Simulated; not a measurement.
# Si on Au(111): change of the work function, part 2 of 5

Wanted: Δφ(θ) for Si/Au(111), starting from the fcc site.

Plane-wave DFT, r2SCAN, built-in PAW (the session's first sound run).

So far, work function, upper face (eV): step 2 (the clean slab) 5.14.

### Step 3. Adsorbate added, k-mesh 6×6×1, coverage 0.25 ML

System of this step: Si/Au(111). The cell holds 17 atoms: 16 Au and 1 Si. Its edges and angles: a = 5.770 Å, b = 5.770 Å, c = 27.179 Å, α = 90.0°, β = 90.0°, γ = 60.0°. Vacuum lies along c.

The clean slab as it ended is repeated in the plane and the adsorbate is set on one face; the cell's size fixes the coverage, and the k-mesh shrinks with it to keep the sampling density about even. Adsorbate and upper layers relax, since the dipole depends on the height.

The input, input.yaml:

```yaml
crystal:
  lattice:
    - [5.7699913344, 0.0, 0.0]
    - [2.8849956672, 4.9969590752, 0.0]
    - [0.0, 0.0, 27.1785518648]
  atoms:
    - { symbol: Au, position: [0.0, 0.0, 0.331143471] }
    - { symbol: Au, position: [0.1666666667, 0.1666666667, 0.4178143543] }
    - { symbol: Au, position: [0.3333333333, 0.3333333333, 0.5057298661] }
    - { symbol: Au, position: [0.0, 0.0, 0.5957134081] }
    - { symbol: Au, position: [0.0, 0.5, 0.331143471] }
    - { symbol: Au, position: [0.1666666667, 0.6666666667, 0.4178143543] }
    - { symbol: Au, position: [0.3333333333, 0.8333333333, 0.5057298661] }
    - { symbol: Au, position: [0.0, 0.5, 0.5957134081] }
    - { symbol: Au, position: [0.5, 0.0, 0.331143471] }
    - { symbol: Au, position: [0.6666666667, 0.1666666667, 0.4178143543] }
    - { symbol: Au, position: [0.8333333333, 0.3333333333, 0.5057298661] }
    - { symbol: Au, position: [0.5, 0.0, 0.5957134081] }
    - { symbol: Au, position: [0.5, 0.5, 0.331143471] }
    - { symbol: Au, position: [0.6666666667, 0.6666666667, 0.4178143543] }
    - { symbol: Au, position: [0.8333333333, 0.8333333333, 0.5057298661] }
    - { symbol: Au, position: [0.5, 0.5, 0.5957134081] }
    - { symbol: Si, position: [0.1666666667, 0.1666666667, 0.668856529] }
kpoints:
  mp_grid: { grid: [6, 6, 1] }
hamiltonian:
  xc: r2scan
scf:
  occupations: { method: fermi_dirac, width: 0.1 }
  convergence: { dr2_threshold: 1.0e-08 }
efield:
  axis: 3
  dipole_correction: true
  ramp_position: 0.97
  ramp_width: 0.06
relax:
  f_tol: 0.02
  max_steps: 60
  constraints: [{ sites: [0, 1, 4, 5, 8, 9, 12, 13] }]
output:
  bader: true
  dos: { projected: true, e_range: [-8, 4] }
  write_potential: true
  write_density: true
  volumetric_format: npy
  elf: true
```

Launch:

```sh
$ dft run input.yaml --threads 4 --pin off --max-ram 12288MiB --backend cpu --events-out ev --progress --plain --runs-dir out
```

Numbers of over 12 decimals in the logs are rounded to 6 here.

Log:

```text
[...]
Crystal: 17 atoms, lattice volume = 783.623 Å³
Basis set: ecut = 500 eV, 19935 PW (Γ), exchange–correlation on 180×180×800 points (64 copies of the dense FFT grid, shifted against one another)
Bands: 185, of which v1, the nominal top of the filled ones, is band 154 counted from 1 (153 counted from 0)
Symmetry: 6 space group operations
[...]
k-points: 7 of 36 (time reversal used)
[...]
SCF iter   1: F=—  HF=-211251.293389 eV  |F-HF|=—  |Δ(HF+E_count)|=         —  Δρ=8.52e-3  dr2=1.14e0  dr2_τ=6.72e-2  ethr=1.77e-3  p=0.049 e·Å  D=1.13e-2 V/Å  ΔV_dip=-0.31 eV  dr2_dipole=3.85e-2  V_vac-E_F(+/−)=4.65/4.95 eV  ⟨swp⟩=7.0  Hψ=5145  notcnv=0  defer=88
[...]
SCF iter  10: F=-211251.218157 eV  HF=-211251.218157 eV  |F-HF|=2.62e-9  |Δ(HF+E_count)|=   2.06e-8  Δρ=6.86e-7  dr2=8.63e-9  dr2_τ=5.06e-10  ethr=3.25e-12  p=0.063 e·Å  D=1.45e-2 V/Å  ΔV_dip=-0.40 eV  dr2_dipole=3.13e-10  V_vac-E_F(+/−)=4.84/5.23 eV  ⟨swp⟩=19.6  Hψ=11145  notcnv=0
SCF 1 converged in 10 iterations: F = -211251.218157 eV  dr2 = 8.63e-9
[...]
relax step   1: F+E_penalty+E_count = -211251.21815688 eV  Δ(F+E_penalty+E_count) = +0.000e0 eV  max|allowed force component| = 1.963e0 eV/Å  Δτ_max = 0.0000 Å  (10 SCF iters, accepted)
[...]
SCF iter  10: F=-211251.536589 eV  HF=-211251.536589 eV  |F-HF|=1.34e-8  |Δ(HF+E_count)|=   3.37e-8  Δρ=6.97e-7  dr2=5.27e-9  dr2_τ=3.34e-10  ethr=3.25e-12  p=0.036 e·Å  D=8.23e-3 V/Å  ΔV_dip=-0.22 eV  dr2_dipole=6.51e-12  V_vac-E_F(+/−)=5.03/5.25 eV  ⟨swp⟩=18.1  Hψ=10632  notcnv=0
SCF 2 converged in 10 iterations: F = -211251.536589 eV  dr2 = 5.27e-9
relax step   2: F+E_penalty+E_count = -211251.53658878 eV  Δ(F+E_penalty+E_count) = -3.184e-1 eV  max|allowed force component| = 5.183e-1 eV/Å  Δτ_max = 0.1950 Å  (10 SCF iters, accepted)
SCF iter   1: F=—  HF=-211251.414496 eV  |F-HF|=—  |Δ(HF+E_count)|=         —  Δρ=9.65e-4  dr2=1.60e-2  dr2_τ=2.73e-1  ethr=8.97e-5  p=0.036 e·Å  D=8.23e-3 V/Å  ΔV_dip=-0.22 eV  dr2_dipole=2.28e-4  V_vac-E_F(+/−)=5.02/5.25 eV  ⟨swp⟩=3.3  Hψ=2505  notcnv=0  defer=127
[...]
SCF iter   9: F=-211251.550804 eV  HF=-211251.550804 eV  |F-HF|=1.08e-9  |Δ(HF+E_count)|=   1.09e-8  Δρ=6.35e-7  dr2=6.64e-9  dr2_τ=4.81e-10  ethr=3.25e-12  p=0.034 e·Å  D=7.94e-3 V/Å  ΔV_dip=-0.22 eV  dr2_dipole=1.45e-10  V_vac-E_F(+/−)=5.04/5.25 eV  ⟨swp⟩=15.3  Hψ=11284  notcnv=0
SCF 3 converged in 9 iterations: F = -211251.550804 eV  dr2 = 6.64e-9
relax step   3: F+E_penalty+E_count = -211251.55080397 eV  Δ(F+E_penalty+E_count) = -1.422e-2 eV  max|allowed force component| = 1.584e-1 eV/Å  Δτ_max = 0.0648 Å  (9 SCF iters, accepted)
SCF iter   1: F=—  HF=-211251.522089 eV  |F-HF|=—  |Δ(HF+E_count)|=         —  Δρ=2.89e-4  dr2=1.04e-3  dr2_τ=6.62e-2  ethr=4.22e-6  p=0.034 e·Å  D=7.94e-3 V/Å  ΔV_dip=-0.22 eV  dr2_dipole=2.11e-6  V_vac-E_F(+/−)=5.04/5.26 eV  ⟨swp⟩=3.1  Hψ=3299  notcnv=0  defer=128
[...]
SCF iter   8: F=-211251.553672 eV  HF=-211251.553672 eV  |F-HF|=3.17e-9  |Δ(HF+E_count)|=   5.44e-9  Δρ=5.42e-7  dr2=2.83e-9  dr2_τ=1.53e-10  ethr=3.25e-12  p=0.034 e·Å  D=7.89e-3 V/Å  ΔV_dip=-0.21 eV  dr2_dipole=1.22e-11  V_vac-E_F(+/−)=5.04/5.25 eV  ⟨swp⟩=14.4  Hψ=9921  notcnv=0
SCF 4 converged in 8 iterations: F = -211251.553672 eV  dr2 = 2.83e-9
[...]
relax step   4: F+E_penalty+E_count = -211251.55367212 eV  Δ(F+E_penalty+E_count) = -2.868e-3 eV  max|allowed force component| = 4.208e-3 eV/Å  Δτ_max = 0.0091 Å  (8 SCF iters, accepted)
NSCF: frozen V_eff on 7 k-points
[...]
SCF iter   4: F=-211251.553672 eV  HF=-211251.553672 eV  |F-HF|=1.09e-8  |Δ(HF+E_count)|=   2.12e-9  Δρ=2.38e-7  dr2=7.29e-9  dr2_τ=4.99e-11  ethr=1.00e-12  p=0.034 e·Å  D=7.89e-3 V/Å  ΔV_dip=-0.21 eV  dr2_dipole=3.46e-9  V_vac-E_F(+/−)=5.04/5.25 eV  ⟨swp⟩=8.3  Hψ=8704  notcnv=0
SCF 5 converged in 4 iterations: F = -211251.553672 eV  dr2 = 7.29e-9
[...]
SCF converged after 4 iterations
[...]
Free energy (F): -211251.553672 eV
[...]
Internal energy: -211251.314260 eV  (E = F + TS)
E sigma→0 (E₀):  -211251.433966 eV
Entropy (-TS):   -0.239412 eV (-14.083 meV/atom)
Fermi energy:    4.035898 eV
Dipole field:    D = 0.007925 V/Å  (p = 0.034321 e·Å, saw-weighted, corrected)
Work function:   Φ+ = 5.0397 eV   Φ− = 5.2551 eV
[...]
--- Forces (eV/Å), atoms counted from 1 ---
  atom   1  Au    -0.00191120    -0.00110343    -0.33464287
  atom   2  Au    -0.00000000    -0.00000000     0.34191839
  atom   3  Au    -0.00149829    -0.00086504     0.00419850
  atom   4  Au    -0.00270063    -0.00155921    -0.00145121
  atom   5  Au     0.00000000     0.00220686    -0.33464287
  atom   6  Au    -0.00118812     0.00068596     0.35598445
  atom   7  Au    -0.00000000     0.00173007     0.00419850
  atom   8  Au    -0.00000000     0.00311842    -0.00145121
  atom   9  Au     0.00191120    -0.00110343    -0.33464287
  atom  10  Au    -0.00000000    -0.00137192     0.35598445
  atom  11  Au     0.00149829    -0.00086504     0.00419850
  atom  12  Au     0.00270063    -0.00155921    -0.00145121
  atom  13  Au     0.00000000     0.00000000    -0.41089466
  atom  14  Au     0.00118812     0.00068596     0.35598445
  atom  15  Au     0.00000000    -0.00000000    -0.00071917
  atom  16  Au     0.00000000    -0.00000000    -0.00418896
  atom  17  Si     0.00000000    -0.00000000     0.00167495
  max |Σ_I F_I| component: 5.71e-5 eV/Å
--- Band table (eV; the first three rows and the last of 7) ---
  k-point 0: bands = [... 150 lower, 3.7782, 3.7782, 4.4749, 4.6837, 4.6837, 4.6866, 5.1868, 5.1868, ... 27 higher]
  k-point 1: bands = [... 150 lower, 3.3897, 3.7828, 3.8099, 4.0845, 4.2955, 4.3920, 4.8964, 5.0089, ... 27 higher]
  k-point 2: bands = [... 150 lower, 2.8765, 3.7390, 3.8024, 3.9651, 4.1311, 4.3931, 4.9626, 5.1131, ... 27 higher]
  k-point 6: bands = [... 150 lower, 1.9692, 2.5258, 2.7155, 3.1852, 4.2570, 4.6537, 5.0592, 5.9781, ... 27 higher]
--- Relaxed structure (4 steps of the walk, 4 accepted, 0 SCFs on fresh bases) ---
  F+E_penalty+E_count = -211251.55367212 eV   max|allowed force component| = 4.208e-3 eV/Å
  atoms:
    - { symbol: Au, position: [-1.7959490104491818e-17, -1.795949010449182e-17, 0.331143471] }
    - { symbol: Au, position: [0.166667, 0.166667, 0.4178143543] }
    - { symbol: Au, position: [0.333323, 0.333323, 0.506230] }
    - { symbol: Au, position: [-0.00464579, -0.00464579, 0.597846] }
    - { symbol: Au, position: [0.0, 0.500000, 0.331143471] }
    - { symbol: Au, position: [0.166667, 0.666667, 0.4178143543] }
    - { symbol: Au, position: [0.333323, 0.833354, 0.506230] }
    - { symbol: Au, position: [-0.00464579, 0.509292, 0.597846] }
    - { symbol: Au, position: [0.500000, -1.795949010449182e-17, 0.331143471] }
    - { symbol: Au, position: [0.666667, 0.166667, 0.4178143543] }
    - { symbol: Au, position: [0.833354, 0.333323, 0.506230] }
    - { symbol: Au, position: [0.509292, -0.00464579, 0.597846] }
    - { symbol: Au, position: [0.500000, 0.500000, 0.331143471] }
    - { symbol: Au, position: [0.666667, 0.666667, 0.4178143543] }
    - { symbol: Au, position: [0.833333, 0.833333, 0.506983] }
    - { symbol: Au, position: [0.500000, 0.500000, 0.597302] }
    - { symbol: Si, position: [0.166667, 0.166667, 0.659628] }
--- Bader charges: 17 sites ---
  site symbol  charge [e]  shift [e]
     0     Au     -0.0310     0.0000
     1     Au      0.0428     0.0000
     2     Au      0.0033     0.0000
     3     Au     -0.3059     0.0060
     4     Au     -0.0309     0.0000
     5     Au      0.0385     0.0000
     6     Au      0.0033     0.0000
     7     Au     -0.3059     0.0060
     8     Au     -0.0309     0.0000
     9     Au      0.0385     0.0000
    10     Au      0.0033     0.0000
    11     Au     -0.3059     0.0060
    12     Au     -0.0311     0.0000
    13     Au      0.0385     0.0000
    14     Au     -0.0684     0.0000
    15     Au     -0.0002     0.0000
    16     Si      0.9420     0.0180
  estimated error of the sums over rays = 3.0e-4 e
```

The job ended after 6 min (4 threads of Arm Neoverse V1, shared host; peak memory 5.5 GiB).

The steps of the relaxation:

| step | energy less that of the first step (eV) | largest force component (eV/Å) |
| --- | --- | --- |
| 1 | 0.0000 | 1.9630 |
| 2 | -0.3184 | 0.5183 |
| 3 | -0.3326 | 0.1584 |
| 4 | -0.3355 | 0.0042 |

Forces are held to the 6 operations that the run works with; a distortion that breaks them can't arise in this run.

The atoms that moved most (Å):

```
atom      dx      dy      dz  length
Si17   0.000   0.000  -0.251   0.251
 Au4  -0.040  -0.023   0.058   0.074
 Au8   0.000   0.046   0.058   0.074
Au12   0.040  -0.023   0.058   0.074
Au16   0.000   0.000   0.043   0.043
Au15   0.000   0.000   0.034   0.034
 Au7   0.000   0.000   0.014   0.014
 Au3   0.000   0.000   0.014   0.014
```

The relaxed structure:

```xyz
17
Lattice="5.7700 0.0000 0.0000 2.8850 4.9970 0.0000 0.0000 0.0000 27.1786" Properties=species:S:1:pos:R:3
Au    0.0000    0.0000    9.0000
Au    1.4425    0.8328   11.3556
Au    2.8849    1.6656   13.7586
Au   -0.0402   -0.0232   16.2486
Au    1.4425    2.4985    9.0000
Au    2.8850    3.3313   11.3556
Au    4.3275    4.1642   13.7586
Au    1.4425    2.5449   16.2486
Au    2.8850    0.0000    9.0000
Au    4.3275    0.8328   11.3556
Au    5.7701    1.6656   13.7586
Au    2.9252   -0.0232   16.2486
Au    4.3275    2.4985    9.0000
Au    5.7700    3.3313   11.3556
Au    7.2125    4.1641   13.7791
Au    4.3275    2.4985   16.2338
Si    1.4425    0.8328   17.9277
```

This step gave:

| Quantity | Value |
| --- | --- |
| energy at zero smearing | -211251.4340 eV |
| work function, upper face | 5.040 eV |
| work function, lower face | 5.255 eV |
| dipole along the normal | 0.03432 e·Å |
| step between the vacuum levels | -0.2154 eV |

Running mean over 2.356 Å of the planar mean; the ramp of the sawtooth is left out. Table of electron's electrostatic potential energy less the Fermi level by z:

z (Å), electron's electrostatic potential energy less the Fermi level (eV) and a bar from the least value:
```
      3.5       5.25 ##############################
      4.0       5.25 ##############################
      4.5       5.25 ##############################
      5.0       5.25 ##############################
      5.5       5.24 ##############################
      6.0       5.20 ##############################
      6.5       5.01 #############################
      7.0       4.20 ############################
      7.5       1.28 #####################
      8.0      -3.21 ############
      8.5      -6.79 ####
      9.0      -8.02 #
      9.5      -8.31 #
     10.0      -8.43 
     10.5      -8.51 
     11.0      -8.56 
     11.5      -8.53 
     12.0      -8.26 #
     12.5      -8.06 #
     13.0      -8.13 #
     13.5      -8.35 #
     14.0      -8.29 #
     14.5      -7.71 ##
     15.0      -7.42 ###
     15.5      -7.74 ##
     16.0      -8.40 
     16.5      -8.63 
     17.0      -7.26 ###
     17.5      -3.57 ###########
     18.0       0.22 ###################
     18.5       2.08 #######################
     19.0       3.21 ##########################
     19.5       4.27 ############################
     20.0       4.82 #############################
     20.5       4.98 #############################
     21.0       5.03 ##############################
     21.5       5.04 ##############################
     22.0       5.04 ##############################
     22.5       5.04 ##############################
     23.0       5.04 ##############################
     23.5       5.04 ##############################
     24.0       5.04 ##############################
```

The density of states has structure finer than the step of the table below, so its rows give means over 0.5 eV, whole bins alone (the curve runs from -8 to 1.98 eV). Peaks (eV: height): -5.35: 53.3, -4.81: 63.5, -4.69: 56.2, -4.42: 56.6, -4.33: 84.7, -3.25: 65.2, -2.41: 65.5.

Table of density of states by energy, zero at the Fermi level; means over each step:

| energy (eV) | density of states (states/eV a cell) |
| --- | --- |
| -7.5 | 3.94 |
| -7.0 | 12.8 |
| -6.5 | 26.7 |
| -6.0 | 24.5 |
| -5.5 | 27.3 |
| -5.0 | 35.3 |
| -4.5 | 43.0 |
| -4.0 | 31.9 |
| -3.5 | 32.7 |
| -3.0 | 36.6 |
| -2.5 | 35.6 |
| -2.0 | 21.3 |
| -1.5 | 6.38 |
| -1.0 | 4.38 |
| -0.5 | 5.46 |
| 0.0 | 6.48 |
| 0.5 | 3.88 |
| 1.0 | 5.80 |
| 1.5 | 5.32 |

Projected DOS per atom over height of the atomic layer and energy from the Fermi level. Layers: Au4 Au4 Au4 Au4 Si from below.

Ten even steps from '0' (0.07 states/eV) to '9' (2.99 states/eV), each cell a mean:
```
00002
00002
00002
00001
01003
00003
00001
00001
32211
99841
75560
94871
75671
95670
78780
57781
45560
45450
47650
14330
01100
00000
```
Columns: height of the atomic layer (Å) from 9 to 17.9 (not evenly spaced); rows upwards: energy from the Fermi level (eV) from -7.96 to 1.95.

ELF in the ca plane at fractional y = 0.167, with atoms of Au and Si within 0.2 Å of it. It is the smooth field of the valence electrons, not physical close to the nuclei.

Ten even steps from '0' (0.00) to '9' (0.98), each cell a mean:
```
43211222112344321233433456777653100000000000
43211222112344321233433333343321000000000000
32212344321233221123322211100000000000000000
22123565421222211122222110000000000000000000
21124676532111111112221100000000000000000000
22124566532122111112221100000000000000000000
22213455421222211122222210000000000000000000
33212232211233321223332222222110000000000000
43211122112344321233433344566532100000000000
33211233211233321223334567888864200000000000
22213455421222211122235657999986410000000000
21124566532122110111234346999987520000000000
21124676532111110011234247999997520000000000
22123555422122211112235446999987420000000000
32212344321233221122334667999875310000000000
```
Columns run along c (16.0 Å, from fractional 0.33 to 0.92 of the cell), rows up along a (5.8 Å). Atoms in or near the plane, at fractional coordinates: Au at (0.42, 0.17), Au at (0.42, 0.67), Si at (0.66, 0.17).

Electrostatic potential energy in the ca plane at fractional y = 0.167, with atoms of Au and Si within 0.2 Å of it. With pseudopotentials it is smooth inside the atoms' cores, unlike the true potential.

Ten even steps from '0' (-44 eV) to '9' (9 eV), each cell a mean:
```
46899888999754689875568888999999999999999999
46899888999754689875468999999999999999999999
78898645789877789987789999999999999999999999
89986100379988999998899999999999999999999999
99984000169999999999999999999999999999999999
99984000169999999999999999999999999999999999
88987312589888899988889999999999999999999999
57898877899865689986578999999999999999999999
46899988999754589875468999999999999999999999
57898877899865689986678878899999999999999999
88987312589888899998887533689999999999999999
99984000169999999999986100279999999999999999
99984000169999999999986000279999999999999999
89986100379988999999887301489999999999999999
77898645789877789987788766799999999999999999
```
Columns run along c (16.0 Å, from fractional 0.33 to 0.92 of the cell; values clipped at the 3rd and 97th percentile), rows up along a (5.8 Å). Atoms in or near the plane, at fractional coordinates: Au at (0.42, 0.17), Au at (0.42, 0.67), Si at (0.66, 0.17).

Valence density in the ca plane at fractional y = 0.167, with atoms of Au and Si within 0.2 Å of it. It is the smooth field of the valence electrons, not physical close to the nuclei.

Values in e/Å³, 8 rows by 16 columns, each cell a mean:
```
 1  0  0  0  1  1  0  1  0  0  0  0  0  0  0  0
 0  1  3  1  1  0  0  1  0  0  0  0  0  0  0  0
 0  2 11  1  0  0  0  0  0  0  0  0  0  0  0  0
 0  1  4  1  0  0  0  1  0  0  0  0  0  0  0  0
 1  0  0  0  1  1  0  1  0  0  0  0  0  0  0  0
 0  1  3  1  0  0  0  1  0  0  0  0  0  0  0  0
 0  2 10  1  0  0  0  0  0  0  0  0  0  0  0  0
 0  1  4  1  0  0  0  0  0  0  0  0  0  0  0  0
```
Columns run along c (16.0 Å, from fractional 0.33 to 0.92 of the cell), rows up along a (5.8 Å). Atoms in or near the plane, at fractional coordinates: Au at (0.42, 0.17), Au at (0.42, 0.67), Si at (0.66, 0.17).

The relaxation took 4 steps and lowered the energy by 0.34 eV; the largest force on the free atoms ends at 0.0042 eV/Å.

By hand: a sheet of dipoles makes a step −p/(ε₀A) in the electron's potential. With e/ε₀ = 180.95 V·Å, p = 0.03432 e·Å and A = 28.83 Å², that is −180.95 × (0.03432) / 28.83 = -0.215 eV, and the two vacuum levels of the run differ by -0.215 eV.

The covered face has 5.04 eV, -0.10 eV against the clean one; the bare back face has moved by +0.16 eV, a measure of how thin the slab is.

[end of part 2 of 5]

[Logs are printed without paths, hosts, clocks, repeated set-up lines and the standing remarks that a program may print on its own settings, such as how far it seeks lower states.]

[Hosts, paths, dates, database ids (printed as entryN), source tags and the programs' standing remarks are cut or masked in the printed files.]

[Maps of the electrostatic potential energy from the program leave out the sawtooth potential of an applied field or a dipole correction, so their vacuum need not be flat; planar profiles and work functions include it.]

[The density of states shown here was stored with 400 of the rows of the run's finer table, so its peaks can read low, often by over a quarter, or be missed, and its means over a window can be off by a tenth or more.]
